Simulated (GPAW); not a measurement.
# O K ELNES/XANES of Rb2NiO2 (I4/mmm) from DFT, part 2 of 3

Aim: the dependence of the O K near-edge features of Rb2NiO2 (I4/mmm) on volume.

GPAW 26.7.0; X-ray absorption from dipole matrix elements to empty bands, plane-wave PAW LDA+U.

So far. Step 2 (The field without a hole): The mesh shows a gap of 2.72 eV, so the hole is first treated in a charged cell, without the excited electron.

**4. Spectrum with FCH, O atom 4**

The holes are 5.9 Å apart. In GPAW the data set carries the hole's charge, so charge=0 means a charged cell and charge=-1 a neutral one. The excited electron is left out and a uniform background balances the charge. After the field has converged, empty bands are computed with the density fixed and the dipole matrix elements are summed.

The absorber has 1 Ni at 1.67 Å (terminal, site symmetry 4mm).

xas.py

```python
import numpy as np
from ase import Atoms
from ase.parallel import parprint, paropen
from gpaw import GPAW, PW, FermiDirac, Mixer, MixerDif, setup_paths
from gpaw.test import gen
setup_paths.insert(0, '.')
gen('O', name='fch1s', xcname='LDA', corehole=(1, 0, 1), write_xml=True)
from gpaw.mpi import world
world.barrier()

atoms = Atoms('Rb4Ni2O4',
    cell=[[4.166, -4.166, 0],
     [4.166, 4.166, 0],
     [-2.083, 2.083, 6.573]],
    scaled_positions=[[0.6549, 0, 0.3098],
     [0.1549, 0.5, 0.3098],
     [0.3451, 0, 0.6902],
     [0.8451, 0.5, 0.6902],
     [0, 0, 0],
     [0.5, 0.5, 0],
     [0.8727, 0, 0.7454],
     [0.3727, 0.5, 0.7454],
     [0.1273, 0, 0.2546],
     [0.6273, 0.5, 0.2546]],
    magmoms=[0.0, 0.0, 0.0, 0.0, 2.0, 2.0, 0.0, 0.0, 0.0, 0.0],
    pbc=True)
atoms.calc = calc = GPAW(legacy_gpaw=True, mode=PW(500, force_complex_dtype=True), xc='LDA', setups={'Ni': ':d,7', 6: 'fch1s'},
    kpts={'size': (3, 3, 3), 'gamma': True}, occupations=FermiDirac(0.02),
    charge=0, mixer=MixerDif(0.05, 8, 50), maxiter=150,
    convergence={'density': 0.0001, 'eigenstates': 1e-6}, txt='scf.txt')
energy = atoms.get_potential_energy() + calc.get_reference_energy()
ef = calc.get_fermi_level()
out = dict(energy=energy, fermi=ef, forces=atoms.get_forces().tolist(), magmoms=atoms.get_magnetic_moments().tolist())
parprint(f'all-electron energy {energy:.4f} eV, Fermi level {ef:.4f} eV')
ev = np.array([[calc.get_eigenvalues(k, s) for k in range(len(calc.get_ibz_k_points()))] for s in range(calc.get_number_of_spins())])
out['homo'], out['lumo'], out['counts'] = ev[ev < ef].max(), ev[ev > ef].min(), sorted(set((ev < ef).sum((0, 2)).tolist()))
out['filled'] = (ev[:, 0] < ef).sum(1).tolist()

from ase.units import Ha
from gpaw.xas import dipole_matrix_elements
nb = int(calc.get_number_of_electrons() / 2) + 148
top, nb = nb, nb + 8 + nb // 12
nscf = calc.fixed_density(kpts={'size': (4, 4, 4), 'gamma': True}, nbands=nb,
    convergence={'bands': top, 'eigenstates': 5e-3}, maxiter=60, txt='nscf.txt')
cell = atoms.cell.array
ops = [cell.T @ U.T @ np.linalg.inv(cell.T) for U in nscf.wfs.kd.symmetry.op_scc]
filled = [48, 44]  # bands filled in the ground state, by spin
E = np.arange(-6, 34, 0.1)
fwhm = np.interp(E, [4, 25], [0.9, 3.5])
Y, X, zero, highest = 0, 0, 1e9, 1e9
for spin in range(nscf.get_number_of_spins()):
    wfs = nscf.wfs
    mine = wfs.bd.get_slice()  # this rank's bands
    A = dipole_matrix_elements(wfs.setups[6])
    eps = np.zeros((wfs.kd.nibzkpts, nb))
    d = np.zeros((3, A.shape[1], wfs.kd.nibzkpts, nb), complex)
    for kpt in wfs.kpt_u:
        if kpt.s == spin and 6 in kpt.P_ani:
            eps[kpt.k, mine] = kpt.eps_n * Ha
            d[:, :, kpt.k, mine] = (kpt.weight * wfs.nspins / 2) ** 0.5 * np.inner(A, kpt.P_ani[6])
    world.sum(eps)
    world.sum(d)
    T = np.einsum('amkn,bmkn->abkn', d, d.conj()).real
    T = sum(np.einsum('ai,ijkn,bj->abkn', R, T, R) for R in ops) / len(ops)
    empty = np.ones_like(eps, bool) & (np.arange(nb) >= filled[spin])
    zero, highest = min(zero, eps[empty].min()), min(highest, eps[:, top - 1].min())
    lines = [(eps, T, empty)] if spin == 0 else lines + [(eps, T, empty)]
for eps, T, empty in lines:
    f = np.einsum('aakn->akn', T).reshape(3, -1)
    x = eps.ravel() - zero
    w = np.interp(x, E, fwhm) / 2.35482
    g = np.exp(-0.5 * ((E[:, None] - x) / w) ** 2) / (w * (2 * np.pi) ** 0.5)
    Y = Y + (f * empty.ravel()) @ g.T
    X = X + (f * ~empty.ravel()) @ g.T
out.update(E=E.round(2).tolist(), xas=Y.tolist(), xes=X.tolist(), zero=zero, valid=highest - zero, nk=len(eps), nb=nb)
for i in range(0, len(E), 10):
    parprint(f'{E[i]:7.2f}', *(f'{v:10.3e}' for v in Y[:, i]))
import json
with paropen('out.json', 'w') as f:
    json.dump(out, f)
```

Launch:

```
$ OMP_NUM_THREADS=1 mpirun -n 4 gpaw python xas.py
```

Numbers of over 12 decimals in the logs are rounded to 6 here.

Log:

```text
Input parameters:
  convergence: {density: 0.0001,
                eigenstates: 1e-06}
  kpts: {gamma: True,
         size: (3, 3, 3)}
  maxiter: 150
  mixer: {backend: pulay,
          beta: 0.05,
          method: difference,
          nmaxold: 8,
          weight: 50}
  mode: {ecut: 500.0,
         force_complex_dtype: True,
         name: pw}
  occupations: {fixmagmom: False,
                name: fermi-dirac,
                width: 0.02}
  setups: {6: fch1s,
           Ni: :d,7}

Initialize ...

[... PAW data sets ...]

Reference energy: -414189.184129  # eV

Spin-polarized calculation.
Initial magnetic moment: 4.000000

[... convergence settings ...]
Symmetries present (total): 4
  [... symmetry matrices ...]

27 k-points: 3 x 3 x 3 Monkhorst-Pack grid
8 k-points in the irreducible part of the Brillouin zone
       k-points in crystal coordinates                weights
   0:     0.00000000    0.00000000    0.00000000          1/27
   1:     0.00000000    0.00000000    0.33333333          2/27
   2:     0.00000000    0.33333333    0.00000000          2/27
   3:     0.00000000    0.33333333    0.33333333          4/27
   4:     0.33333333    0.00000000    0.00000000          4/27
   5:     0.33333333    0.00000000    0.33333333          2/27
   6:     0.33333333    0.33333333    0.00000000          8/27
   7:     0.33333333    0.33333333    0.33333333          4/27

Wave functions: Plane wave expansion
  Cutoff energy: 500.000 eV
  Number of coefficients (min, max): 5745, 5805
  Pulay-stress correction: 0.000000 eV/Ang^3 (de/decut=0.000000)
  Using FFTW library
  Wavefunction extrapolation:
    Improved wavefunction reuse through dual PAW basis

Occupation numbers: Fermi-Dirac:
  width: 0.0200  # eV

Eigensolver
   Davidson(niter=2)

Densities:
  Coarse grid: 40*32*40 grid
  Fine grid: 80*64*80 grid
  Total Charge: 1.000000

Density mixing:
  Method: difference
  Backend: pulay
  Linear mixing parameter: 0.05
  old densities: 8
  Width of damping distribution: 1.1
  Damping of long wavelength oscillations: 50

[... Hamiltonian set-up ...]
Number of atoms: 10
Number of atomic orbitals: 60
Number of bands in calculation: 60
Number of valence electrons: 92
Bands to converge: occupied

... initialized

Initializing position-dependent things.

Density initialized from atomic densities
Creating initial wave functions:
  60 bands from LCAO basis set

               O
        Rb         Rb
            O
               Rb

        O          O
            Rb
        Ni         Ni

Atomic positions and initial magnetic moments

Positions:
   0 Rb     2.083000   -2.083000    2.036315    ( 0.0000,  0.0000,  0.0000)
   1 Rb     2.083000    2.083000    2.036315    ( 0.0000,  0.0000,  0.0000)
   2 Rb    -0.000000    0.000000    4.536685    ( 0.0000,  0.0000,  0.0000)
   3 Rb     4.166000    0.000000    4.536685    ( 0.0000,  0.0000,  0.0000)
   4 Ni     0.000000    0.000000    0.000000    ( 0.0000,  0.0000,  2.0000)
   5 Ni     4.166000    0.000000    0.000000    ( 0.0000,  0.0000,  2.0000)
   6 O      2.083000   -2.083000    4.899514    ( 0.0000,  0.0000,  0.0000)
   7 O      2.083000    2.083000    4.899514    ( 0.0000,  0.0000,  0.0000)
   8 O     -0.000000    0.000000    1.673486    ( 0.0000,  0.0000,  0.0000)
   9 O      4.166000    0.000000    1.673486    ( 0.0000,  0.0000,  0.0000)

Unit cell:
           periodic     x           y           z      points  spacing
  1. axis:    yes    4.166000   -4.166000    0.000000    40     0.1344
  2. axis:    yes    4.166000    4.166000    0.000000    32     0.1841
  3. axis:    yes   -2.083000    2.083000    6.573000    40     0.1643

  Lengths:   5.891614   5.891614   7.202924
  Angles:   90.000000 114.140386  90.000000

Effective grid spacing dv^(1/3) = 0.1646

iter:   1   -95.704747                   +4.0258
iter:   2   -91.358809   -0.73  -1.09    +2.9340
[...]
9 O  ( 0.000000,  0.000000,  0.150583)

Energy contributions relative to reference atoms: (reference = -414189.184129)

Kinetic:        +61.967627
Potential:      -69.633068
External:        +0.000000
XC:             -70.904857
Entropy (-ST):   -0.000000
Local:           -0.272599
SIC:             +0.000000
--------------------------
Free energy:    -78.842897
Extrapolated:   -78.842897

Spin contamination: 1.588929 electrons
Showing only first 2 kpts
                      Up                     Down
 Kpt  Band  Eigenvalues  Occupancy  Eigenvalues  Occupancy
  0    44      1.02527    1.00000      3.81055    0.00000
  0    45      1.03012    1.00000      3.82990    0.00000
  0    46      2.10360    1.00000      4.53464    0.00000
  0    47      2.14679    1.00000      5.44626    0.00000

  1    44      1.03208    1.00000      3.81438    0.00000
  1    45      1.06720    1.00000      3.84589    0.00000
  1    46      2.09752    1.00000      5.28411    0.00000
  1    47      2.11225    1.00000      5.45890    0.00000

Fermi level: 2.59287

Gap: 1.606 eV
Transition (v -> c):
  (s=0, k=0, n=47, [0.00, 0.00, 0.00]) -> (s=1, k=6, n=44, [0.33, 0.33, 0.00])
Direct/indirect transitions are different
Direct gap: 1.649 eV
Transition at: (s=0->1, k=2, n=47, [0.00, 0.33, 0.00])

Forces in eV/Ang:
  0 Rb    0.00000   -0.00000   -0.12477
  1 Rb    0.00000    0.00000    0.13532
  2 Rb    0.00000    0.00000   -0.17956
  3 Rb    0.00000    0.00000   -0.27257
  4 Ni    0.00000    0.00000    3.62833
  5 Ni    0.00000    0.00000    0.22459
  6 O     0.00000    0.00000   -2.49967
  7 O    -0.00000    0.00000   -0.47163
  8 O     0.00000   -0.00000   -0.81531
  9 O     0.00000    0.00000    0.38326
Scalar-relativistic atomic LDA calculation for O (Oxygen, Z=8)
Core hole in 1s state (1s occupation: 1.0)
300 radial gridpoints.
|------------------------------------------------|
|------------------------------------------------|
[... the atom generator's iteration count ...]

Energy contributions:
-------------------------
Kinetic:      +54.046737
XC:            -5.876031
Potential:   -102.458324
-------------------------
Total:        -54.287618

state      eigenvalue         ekin         rmax
-----------------------------------------------
1s^1.0 :   -21.731873    30.611423        0.127
2s^2.0 :    -1.594915     4.066245        0.801
2p^4.0 :    -1.067100     3.825706        0.682
-----------------------------------------------
(units: Bohr and Hartree)

Generating PAW setup
Kinetic energy of the core from tauc = 30.636371
Cutoffs:
rc(s)=1.300
rc(p)=1.130
rc(d)=1.170
rc(vbar)=1.300
rc(comp)=1.260
rc(nct)=1.300

Kinetic energy of the core states: 30.611423
Charge: 1.0
Core electrons: 1.0
Valence electrons: 6.0
Pseudo-core charge: 0.000198
Shape function alpha=6.299
Pseudo-electron charge 5.280306
state    eigenvalue         norm
--------------------------------
2s(2) :    -1.594915     1.065643
*s    :    -0.594915
2p(4) :    -1.067100     0.787205
*p    :    -0.067100
*d    :     0.000000
--------------------------------

Diagonalizing with gridspacing h=0.050

state   all-electron     PAW
-------------------------------
2s:      -1.594915    -1.596334
2p:      -1.067100    -1.073375
*d:                   -0.060686
*f:                   -0.013559
-------------------------------
<dir> UserWarning: Initial realspace grid (32,32,40) inconsistent with symmetries.
  warnings.warn(
<dir> UserWarning: Using symmetrized grid: (40,32,40).

  warnings.warn('Using symmetrized grid: ({},{},{}).\n'.format(*N_c))
<dir> UserWarning: Initial realspace grid (32,32,40) inconsistent with symmetries.
  warnings.warn(
<dir> UserWarning: Initial realspace grid (32,32,40) inconsistent with symmetries.
  warnings.warn(
<dir> UserWarning: Using symmetrized grid: (40,32,40).

  warnings.warn('Using symmetrized grid: ({},{},{}).\n'.format(*N_c))
<dir> UserWarning: Using symmetrized grid: (40,32,40).

  warnings.warn('Using symmetrized grid: ({},{},{}).\n'.format(*N_c))
<dir> UserWarning: Initial realspace grid (32,32,40) inconsistent with symmetries.
  warnings.warn(
<dir> UserWarning: Using symmetrized grid: (40,32,40).

  warnings.warn('Using symmetrized grid: ({},{},{}).\n'.format(*N_c))
all-electron energy -414268.0270 eV, Fermi level 2.5929 eV
  -6.00  1.664e-58  1.664e-58  3.495e-61
  -5.00  4.488e-42  4.488e-42  9.444e-45
  -4.00  1.315e-28  1.315e-28  2.746e-31
  -3.00  4.200e-18  4.200e-18  8.613e-21
  -2.00  1.467e-10  1.467e-10  2.921e-13
  -1.00  5.630e-06  5.630e-06  1.103e-08
  -0.00  2.384e-04  2.384e-04  1.606e-06
[...]
31.00  9.123e-05  9.123e-05  9.414e-05
  32.00  8.720e-05  8.720e-05  9.371e-05
  33.00  8.769e-05  8.769e-05  9.536e-05
[key lines of the parts left out:]
Converged after 84 iterations.
Dipole moment: (-0.162536, 0.162536, 0.659186) |e|*Ang
```

Elapsed: 9.7 min, on 4 MPI ranks of Arm Neoverse V1, shared host; peak memory 0.86 GiB.

The O K spectrum, O atom 4, full core hole (charged cell) (energy from the lowest empty level; intensity scaled to a mean of 1 over the first 20 eV; polarised curves are means over the symmetry-equivalent atoms):

| E (eV) | isotropic | ε ⊥ c | ε ∥ c |
| --- | --- | --- | --- |
| -2.0 | 0.00 | 0.00 | 0.00 |
| -1.0 | 0.03 | 0.05 | 0.00 |
| 0.0 | 1.35 | 2.02 | 0.01 |
| 1.0 | 0.34 | 0.21 | 0.61 |
| 2.0 | 1.51 | 1.21 | 2.10 |
| 3.0 | 1.03 | 0.81 | 1.48 |
| 4.0 | 1.45 | 1.44 | 1.47 |
| 5.0 | 0.80 | 0.91 | 0.58 |
| 6.0 | 1.42 | 1.62 | 1.03 |
| 7.0 | 1.69 | 1.67 | 1.72 |
| 8.0 | 1.46 | 1.07 | 2.24 |
| 9.0 | 0.85 | 0.60 | 1.35 |
| 10.0 | 0.67 | 0.49 | 1.04 |
| 11.0 | 0.57 | 0.52 | 0.66 |
| 12.0 | 0.65 | 0.65 | 0.65 |
| 13.0 | 0.70 | 0.69 | 0.72 |
| 14.0 | 0.69 | 0.68 | 0.72 |
| 15.0 | 0.90 | 0.94 | 0.82 |
| 16.0 | 1.18 | 1.20 | 1.14 |
| 17.0 | 1.23 | 1.19 | 1.31 |
| 18.0 | 1.03 | 0.97 | 1.15 |
| 19.0 | 0.83 | 0.79 | 0.92 |
| 20.0 | 0.77 | 0.74 | 0.82 |
| 21.0 | 0.80 | 0.78 | 0.83 |
| 22.0 | 0.85 | 0.84 | 0.88 |
| 23.0 | 0.88 | 0.87 | 0.90 |
| 24.0 | 0.88 | 0.88 | 0.88 |
| 25.0 | 0.91 | 0.93 | 0.88 |
| 26.0 | 0.98 | 1.01 | 0.93 |
| 27.0 | 1.04 | 1.07 | 0.97 |
| 28.0 | 1.02 | 1.06 | 0.96 |
| 29.0 | 0.95 | 0.97 | 0.90 |
| 30.0 | 0.85 | 0.86 | 0.83 |
| 31.0 | 0.78 | 0.77 | 0.80 |
| 32.0 | 0.76 | 0.74 | 0.80 |

Main maxima below 24 eV (height): 0.1 eV (1.36), 2.3 eV (1.64), 4.0 eV (1.45), 7.2 eV (1.70) and 16.7 eV (1.25). A K edge sees empty p states; the first features are O p mixed into the empty d states of the Ni neighbours, and the broad ones above probably into the cations' higher empty bands.

The hole costs E(hole) − E(ground) = 520.89 eV, and the lowest empty level of the hole cell on the spectrum's mesh lies at 3.73 eV, which puts the zero at 524.63 eV. The functional and the charged cell's background leave an error in such absolute values: in the free atom LDA prices this hole 4.1 eV below PBE (computed apart), and PBE is itself good to a few eV.

**5. Reference energy of the supercell**

The cell changes for the next run, so it gets a reference energy of its own.

The cell differs from the one that the last finished run ended in (a 5.892 → 5.709 Å, b 5.892 → 5.709 Å, c 7.203 → 6.980 Å).

scf.py

```python
import numpy as np
from ase import Atoms
from ase.parallel import parprint, paropen
from gpaw import GPAW, PW, FermiDirac, Mixer, MixerDif, setup_paths
from gpaw.test import gen
setup_paths.insert(0, '.')
gen('O', name='nch1s', xcname='LDA', corehole=(1, 0, 0), write_xml=True)
from gpaw.mpi import world
world.barrier()

atoms = Atoms('Rb4Ni2O4',
    cell=[[4.03707108, -4.03707108, 0],
     [4.03707108, 4.03707108, 0],
     [-2.01853554, 2.01853554, 6.36957951]],
    scaled_positions=[[0.6549, 0, 0.3098],
     [0.1549, 0.5, 0.3098],
     [0.3451, 0, 0.6902],
     [0.8451, 0.5, 0.6902],
     [0, 0, 0],
     [0.5, 0.5, 0],
     [0.8727, 0, 0.7454],
     [0.3727, 0.5, 0.7454],
     [0.1273, 0, 0.2546],
     [0.6273, 0.5, 0.2546]],
    magmoms=[0.0, 0.0, 0.0, 0.0, 2.0, 2.0, 0.0, 0.0, 0.0, 0.0],
    pbc=True)
atoms.calc = calc = GPAW(legacy_gpaw=True, mode=PW(500, force_complex_dtype=True), xc='LDA', setups={'Ni': ':d,7', 6: 'nch1s'},
    kpts={'size': (3, 3, 3), 'gamma': True}, occupations=FermiDirac(0.02),
    charge=0, mixer=MixerDif(0.05, 8, 50), maxiter=150,
    convergence={'density': 0.0001, 'eigenstates': 1e-6}, txt='scf.txt')
energy = atoms.get_potential_energy() + calc.get_reference_energy()
ef = calc.get_fermi_level()
out = dict(energy=energy, fermi=ef, forces=atoms.get_forces().tolist(), magmoms=atoms.get_magnetic_moments().tolist())
parprint(f'all-electron energy {energy:.4f} eV, Fermi level {ef:.4f} eV')
ev = np.array([[calc.get_eigenvalues(k, s) for k in range(len(calc.get_ibz_k_points()))] for s in range(calc.get_number_of_spins())])
out['homo'], out['lumo'], out['counts'] = ev[ev < ef].max(), ev[ev > ef].min(), sorted(set((ev < ef).sum((0, 2)).tolist()))
out['filled'] = (ev[:, 0] < ef).sum(1).tolist()
import json
with paropen('out.json', 'w') as f:
    json.dump(out, f)
```

Launch:

```
$ OMP_NUM_THREADS=1 mpirun -n 4 gpaw python scf.py
```

Log:

```text
Input parameters:
  convergence: {density: 0.0001,
                eigenstates: 1e-06}
  kpts: {gamma: True,
         size: (3, 3, 3)}
  maxiter: 150
  mixer: {backend: pulay,
          beta: 0.05,
          method: difference,
          nmaxold: 8,
          weight: 50}
  mode: {ecut: 500.0,
         force_complex_dtype: True,
         name: pw}
  occupations: {fixmagmom: False,
                name: fermi-dirac,
[...]
warnings.warn('Using symmetrized grid: ({},{},{}).\n'.format(*N_c))
<dir> UserWarning: Using symmetrized grid: (36,30,36).

  warnings.warn('Using symmetrized grid: ({},{},{}).\n'.format(*N_c))
<dir> UserWarning: Initial realspace grid (30,30,36) inconsistent with symmetries.
  warnings.warn(
<dir> UserWarning: Using symmetrized grid: (36,30,36).

  warnings.warn('Using symmetrized grid: ({},{},{}).\n'.format(*N_c))
all-electron energy -414788.8806 eV, Fermi level 3.1997 eV
[key lines of the parts left out:]
Converged after 47 iterations.
Dipole moment: (0.000000, -0.000000, -0.000000) |e|*Ang
Free energy:    -49.029770
Fermi level: 3.19969
```

Wall time 2 min (4 MPI ranks); peak memory 0.42 GiB; 7.8 min of CPU time.

Reference energy: -414788.881 eV with the cores included.

**6. Spectrum with FCH, O atom 4**

Shorter bonds are expected to push antibonding states and scattering resonances up, and longer ones down; the cell is scaled to test that.

Changed against the first core-hole run: volume scale from 1 to 0.91.

Changes to xas.py since step 4:

```diff
@@ -11,5 +11,5 @@
 atoms = Atoms('Rb4Ni2O4',
-    cell=[[4.166, -4.166, 0],
-     [4.166, 4.166, 0],
-     [-2.083, 2.083, 6.573]],
+    cell=[[4.03707108, -4.03707108, 0],
+     [4.03707108, 4.03707108, 0],
+     [-2.01853554, 2.01853554, 6.36957951]],
     scaled_positions=[[0.6549, 0, 0.3098],
@@ -40,3 +40,3 @@
 from gpaw.xas import dipole_matrix_elements
-nb = int(calc.get_number_of_electrons() / 2) + 148
+nb = int(calc.get_number_of_electrons() / 2) + 136
 top, nb = nb, nb + 8 + nb // 12
```

Launch:

```
$ OMP_NUM_THREADS=1 mpirun -n 4 gpaw python xas.py
```

Log:

```text
Input parameters:
  convergence: {density: 0.0001,
                eigenstates: 1e-06}
  kpts: {gamma: True,
         size: (3, 3, 3)}
  maxiter: 150
  mixer: {backend: pulay,
          beta: 0.05,
          method: difference,
          nmaxold: 8,
          weight: 50}
  mode: {ecut: 500.0,
         force_complex_dtype: True,
         name: pw}
  occupations: {fixmagmom: False,
                name: fermi-dirac,
[...]
<dir> UserWarning: Using symmetrized grid: (36,30,36).

  warnings.warn('Using symmetrized grid: ({},{},{}).\n'.format(*N_c))
all-electron energy -414268.5253 eV, Fermi level 3.2569 eV
  -6.00  1.417e-58  1.417e-58  3.595e-61
  -5.00  3.881e-42  3.881e-42  9.738e-45
  -4.00  1.163e-28  1.163e-28  2.852e-31
  -3.00  3.831e-18  3.831e-18  9.052e-21
[...]
32.00  9.752e-05  9.752e-05  9.432e-05
  33.00  8.786e-05  8.786e-05  9.001e-05
[key lines of the parts left out:]
Converged after 36 iterations.
Dipole moment: (-0.148742, 0.148742, 0.598957) |e|*Ang
Free energy:    -79.341172
Fermi level: 3.25689
```

It took 5.2 min on 4 MPI ranks; peak memory 0.75 GiB; 21 min of CPU time.

| E (eV) | first run | this run |
| --- | --- | --- |
| -2.0 | 0.00 | 0.00 |
| -1.0 | 0.03 | 0.03 |
| 0.0 | 1.35 | 1.47 |
| 1.0 | 0.34 | 0.18 |
| 2.0 | 1.51 | 1.24 |
| 3.0 | 1.03 | 1.35 |
| 4.0 | 1.45 | 1.35 |
| 5.0 | 0.80 | 0.77 |
| 6.0 | 1.42 | 1.23 |
| 7.0 | 1.69 | 1.59 |
| 8.0 | 1.46 | 1.59 |
| 9.0 | 0.85 | 1.17 |
| 10.0 | 0.67 | 0.77 |
| 11.0 | 0.57 | 0.62 |
| 12.0 | 0.65 | 0.58 |
| 13.0 | 0.70 | 0.68 |
| 14.0 | 0.69 | 0.73 |
| 15.0 | 0.90 | 0.75 |
| 16.0 | 1.18 | 0.94 |
| 17.0 | 1.23 | 1.16 |
| 18.0 | 1.03 | 1.20 |
| 19.0 | 0.83 | 1.03 |
| 20.0 | 0.77 | 0.82 |
| 21.0 | 0.80 | 0.73 |
| 22.0 | 0.85 | 0.74 |
| 23.0 | 0.88 | 0.80 |
| 24.0 | 0.88 | 0.85 |
| 25.0 | 0.91 | 0.86 |
| 26.0 | 0.98 | 0.88 |
| 27.0 | 1.04 | 0.93 |
| 28.0 | 1.02 | 1.00 |
| 29.0 | 0.95 | 1.05 |
| 30.0 | 0.85 | 1.01 |
| 31.0 | 0.78 | 0.92 |
| 32.0 | 0.76 | 0.82 |

Against the first run the r.m.s. difference is 16 %. Another feature, at 2.6 eV (1.63), becomes the highest below 16 eV; the one at 7.2 eV (1.70) is now at 7.5 eV (1.62).

The photon energy of the zero moves by +0.14 eV.

(Continued in part 3 of 3.)

[Banner, clock and machine lines of the logs are left out without a mark of their own.]

[Logs are printed without paths, hosts, clocks, repeated set-up lines and the standing remarks that a program may print on its own settings, such as how far it seeks lower states.]

[Hosts, paths, dates, database ids (printed as entryN), source tags and the programs' standing remarks are cut or masked in the printed files.]

[Lists of maxima count a maximum above −3 eV only where it reaches 4 % of the highest in the window and stands out from its surroundings by 2 % of it (1.5 % where it reaches 55 %); shoulders and weaker maxima are passed over, and of the rest the first, up to two pre-edge ones and the few strongest are named.]
